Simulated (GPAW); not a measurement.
# A GW chain in GPAW: Cd4Se3S (ordered alloy, started on the zincblende lattice) (P-43m), part 2 of 2

Wanted: ground state, empty states, screening and self-energy for Cd4Se3S (ordered alloy, started on the zincblende lattice) (P-43m).

GPAW 26.7.0; PBE and many-body steps on it, plane waves. Known limits of the many-body steps: not at the basis limit; no spin-orbit coupling; coarse k mesh.

So far. Step 3 (Ground state): The gap is direct, at Γ. Step 4 (Bands along the symmetry lines): The gap is 0.596 eV, as in the run before at this level.

The structure was built from a prototype and need not be the compound's stable phase.

**5. Empty states on the mesh, 2×2×2 mesh, 382 bands**

Level of this step: DFT, PBE, plane waves, PAW (GPAW).

The sums over transitions need many empty states on a uniform mesh; this step solves for them.

The input, run.py:

```python
import json
import numpy as np
from gpaw.mpi import world
from gpaw import GPAW

calc = GPAW('gs.gpw').fixed_density(kpts={'size': (2, 2, 2), 'gamma': True},
    parallel={'domain': 1, 'band': 1},
    txt='nscf.txt')
calc.diagonalize_full_hamiltonian(nbands=382)
calc.write('full.gpw', mode='all')
res = {}
kpts = calc.get_ibz_k_points()
res['kpts'] = kpts
res['eigenvalues'] = [calc.get_eigenvalues(kpt=k) for k in range(len(kpts))]
res['n_electrons'] = calc.get_number_of_electrons()

if world.rank == 0:
    with open('result.json', 'w') as f:
        json.dump(res, f, default=lambda x: x.tolist())
```

Run with:

```bash
$ mpirun -n 4 gpaw python run.py
```

Numbers of over 12 decimals in the logs are rounded to 6 here.

What it wrote:

```text
Diagonalizing LCAO Hamiltonian
Converting LCAO to pw mode
convergence criteria:
- Maximum integral of absolute [eigenst]ate change: 4e-08 eV^2 / valence electron
maximum number of iterations: 100

SCF iterations
|iter     |     time |      energy | eigst |  dens |
|iter:   1|  |             | +0.36 |       |
|iter:   2|  |             | -0.83 |       |
|iter:   3|  |             | -1.73 |       |
[...]
|iter:  48|  |             | -5.37 |       |
|iter:  49|  |             | -5.51 |       |
[... further lines of this kind ...]
|iter:  70|  |             | -7.47c|       |
SCF steps: 70
  __  _  _
 | _ |_)|_||  |
 |__||  | ||/\| - 26.7.0

Input parameters:
  mode=PW(ecut=450.000000),
  convergence={'density': 1e-06, 'bands': -3},
  gpts=array([30, 30, 30]),
  kpts=MonkhorstPack(size=(2, 2, 2), gamma=True),
  maxiter=100,
  nbands=46,
  occupations=Occupations(name='fermi-dirac', width=0.001, fixmagmom=False),
  parallel={'domain': 1, 'band': 1},
  xc=XC(name='PBE')
Matrix size: 4945x4945
# Writing to full.gpw (mode='all')
  [... matrices ...]

timing:  # [seconds]
  Total: 90.245  # ━━━━━━━━━━━━━━━━━━━━━━━━━━━━━━━━━━━━━━━━━━━━━━━━━━━━━━━━━━
```

Run time: 1.9 min. Hardware: 4 MPI ranks of Arm Neoverse V2, shared host; peak memory 6.8 GiB.

This step gave:

| Property | Result |
| --- | --- |
| gap | 0.5959 eV |
| k of the valence top | 0, 0, 0 |
| k of the conduction bottom | 0, 0, 0 |
| least direct gap | 0.5959 eV |
| k points computed | 4 |
| lowest point of the top converged band, above the valence top | 68.0103 eV |

On this mesh the gap is 0.596 eV.

**6. Screening and self-energy, 2×2×2 mesh, 173 bands, screening to 48 eV**

Now the one-shot GW correction: screening in the RPA, then the self-energy of the levels asked for.

This step: G0W0 on PBE, plane waves, PAW.

The input, run.py:

```python
import json
import numpy as np
from gpaw.mpi import world
from gpaw.response.g0w0 import G0W0

gw = G0W0('full.gpw',
    filename='gw',
    kpts=[0],
    bands=(34, 38),
    ecut=48,
    nbands=173,
    integrate_gamma='WS',
    ppa=True)
gw.calculate()
res = {mode: {k: v for k, v in r.items() if k != 'sigma_eskwn'}
       for mode, r in gw.all_results.items()}

if world.rank == 0:
    with open('result.json', 'w') as f:
        json.dump(res, f, default=lambda x: x.tolist())
```

Run with:

```bash
$ mpirun -n 4 gpaw python run.py
```

What it wrote:

```text
Using integrator: PointIntegrator
FrequencyGridDescriptor(from 0.000+0.000j to 0.000+27.211j eV, 2 points)
Nonperiodic BCs:  [False False False]
Using integrator: PointIntegrator
FrequencyGridDescriptor(from 0.000+0.000j to 0.000+27.211j eV, 2 points)
Nonperiodic BCs:  [False False False]
  ___  _ _ _
 |   || | | |
 | | || | | |
 |__ ||_____|
 |___|

BZ k-points: Symmetries present (total): 24

  [... matrices ...]
8 k-points: 2 x 2 x 2 Monkhorst-Pack grid + [1/4,1/4,1/4]
4 k-points in the irreducible part of the Brillouin zone
       k-points in crystal coordinates                weights
   0:     0.00000000    0.00000000    0.00000000          1/8
   1:     0.50000000    0.00000000    0.00000000          3/8
   2:     0.50000000    0.50000000    0.00000000          3/8
   3:     0.50000000    0.50000000    0.50000000          1/8

Distributing spins, k-points and bands (1 x 1 x 4) over 4 processes
Number of blocks: 1

Quasi particle states:
k-points (IBZ indices): [0]
Band range: (34, 38)
  [... matrices ...]
Computational parameters:
Plane wave cut-off: 48 eV
Number of bands: 173
Coulomb cutoff: None
Broadening: 0.1 eV

fxc modes: GW
Kernel: RPA
Using Godby-Needs plasmon-pole approximation:
  Fitting energy: i*E0, E0 = 1.000 Hartree
Summing all q:

Calculating screened Coulomb potential
No Coulomb truncation
FrequencyGridDescriptor(from 0.000+0.000j to 0.000+27.211j eV, 2 points)
Removing empty qpoint cache files...

Calculating chi0 body with:
    Ground state adapter containing:
    Number of spins: 1
    Number of kpoints: 8
    Number of irreducible kpoints: 4
    Number of completely occupied states: 36
    Number of partially occupied states: 36
    Occupied states memory: 14.83154296875 M / cpu

    Linear response parametrization:
    q_c: [0.0, 0.0, 0.0]
    Number of frequency points: 2
    Planewave cutoff: 48.0
    Number of bands: 173
    Number of planewaves: 171
    Broadening (eta): 1e-06
    comm.size: 4
    kncomm.size: 4
    blockcomm.size: 1

    Memory estimate of potentially large arrays:
        chi0_wGG: 0.892365 M / cpu
Integrating chi0 body.

Symmetries of q_c:
    Direct symmetries (Uq -> q): 24
    Indirect symmetries (TUq -> q): 24
In total 48 allowed symmetries.

  [... matrices ...]
4 groups of equivalent kpoints. 50.0% reduction.

Integral kind: response function
Integrating chi0 head and wings.

Symmetries of q_c:
    Direct symmetries (Uq -> q): 24
    Indirect symmetries (TUq -> q): 24
In total 48 allowed symmetries.

  [... matrices ...]
4 groups of equivalent kpoints. 50.0% reduction.

Integral kind: response function wings

Calculating chi0 body with:
    Ground state adapter containing:
    Number of spins: 1
    Number of kpoints: 8
    Number of irreducible kpoints: 4
    Number of completely occupied states: 36
    Number of partially occupied states: 36
    Occupied states memory: 14.83154296875 M / cpu

    Linear response parametrization:
[... the further q-points ...]

Results:
f:      Occupation numbers
eps:     KS-eigenvalues [eV]
vxc:     KS vxc [eV]
exx:     Exact exchange [eV]
sigma:   Self-energies [eV]
dsigma:  Self-energy derivatives
Z:       Renormalization factors
qp:      QP-energies [eV]

k-point 0 (0): (0.000, 0.000, 0.000)                GW
band       f     eps     vxc     exx   sigma  dsigma       Z      qp
                                                                   GW
  34   1.000   3.121 -17.173 -19.778   2.525  -0.278   0.782   3.058
  35   1.000   3.121 -17.173 -19.778   2.525  -0.278   0.782   3.058
  36   0.000   3.717 -12.483  -8.758  -3.092  -0.244   0.804   4.226
  37   0.000   6.319  -9.596  -6.008  -3.447  -0.236   0.809   6.434
```

Elapsed: 20 s, on 4 MPI ranks; peak memory 1.9 GiB.

Numbers from this step:

| Property | Result |
| --- | --- |
| G0W0 gap on the points computed | 1.168 eV |
| least direct G0W0 gap on the computed points | 1.168 eV |
| Z at the valence top | 0.7824 |
| Z at the conduction bottom | 0.8041 |
| starting gap on the mesh | 0.5959 eV |
| k of the valence top | 0, 0, 0 |
| k of the conduction bottom | 0, 0, 0 |

The gap on the mesh goes from 0.60 eV to 1.17 eV, a correction of +0.57 eV.

Limits: finite bands, cutoff and mesh; no spin-orbit coupling; coarse k mesh. v1 is the top filled band, c1 the lowest empty one. The levels before and after the correction (eV, zero at the valence-band top of each column):

```
           conduction bottom  valence top
Kohn-Sham               0.60         0.00
     G0W0               1.17         0.00
```

```
             level  energy (eV)
Kohn-Sham  Γ v2-v1        0.000
Kohn-Sham     Γ c1        0.596
Kohn-Sham     Γ c2        3.198
     G0W0  Γ v2-v1        0.000
     G0W0     Γ c1        1.168
     G0W0     Γ c2        3.376
```

**7. Where the time went**

Times are wall times on 4 MPI ranks of Arm Neoverse V2, shared host, good to a factor of about two.

```csv
step,time,share,memory (GiB)
relaxation,2 min,30 %,1.2
ground state,35 s,9 %,0.78
bands along the symmetry lines,1.9 min,29 %,1.1
empty states on the mesh,1.9 min,28 %,6.8
screening and self-energy,20 s,5 %,1.9
```

**8. Outcome**

| Item | Value |
| --- | --- |
| PBE gap | 0.60 eV, direct |
| G0W0 gap on the mesh | 1.17 eV |
| GW settings | 2×2×2 mesh, 173 bands, screening to 48 eV, Godby-Needs plasmon pole |
| known limits | not at the basis limit; no spin-orbit coupling; coarse k mesh |

**Reading.** G0W0 moves the gap on the mesh from 0.60 eV to 1.17 eV (+0.57 eV), with Z of 0.78 and 0.80 at the edges. Only 1 of the mesh's irreducible points was corrected, so a valley elsewhere could overtake. Bands and cutoff are finite, so the gap is not at the basis limit. The miss can reach some tenths of an eV and take either sign; the mesh is an error of its own. These stock PAW sets were not made for GW; the filled d or f shell of Se lies in the frozen core, which bears on start and correction. In the G0W0 run levels were corrected at 1 k point alone, so a gap called «on the mesh» is the least over those, and an edge elsewhere would be missed. The 2×2×2 mesh is coarse for this cell, which bears on the long-range parts of exchange and screening. The many-body steps are scalar-relativistic: spin-orbit coupling is not in them.

[Paths, hosts, dates, memory and timing lines, banners, echoed tables and standing remarks are left out of the program output.]

[Logs are printed without paths, hosts, clocks, repeated set-up lines and the standing remarks that a program may print on its own settings, such as how far it seeks lower states.]

[Runs of the session that timed out or met a known fault of the program may be left out.]

[Hosts, paths, dates, database ids (printed as entryN), source tags and the programs' standing remarks are cut or masked in the printed files.]
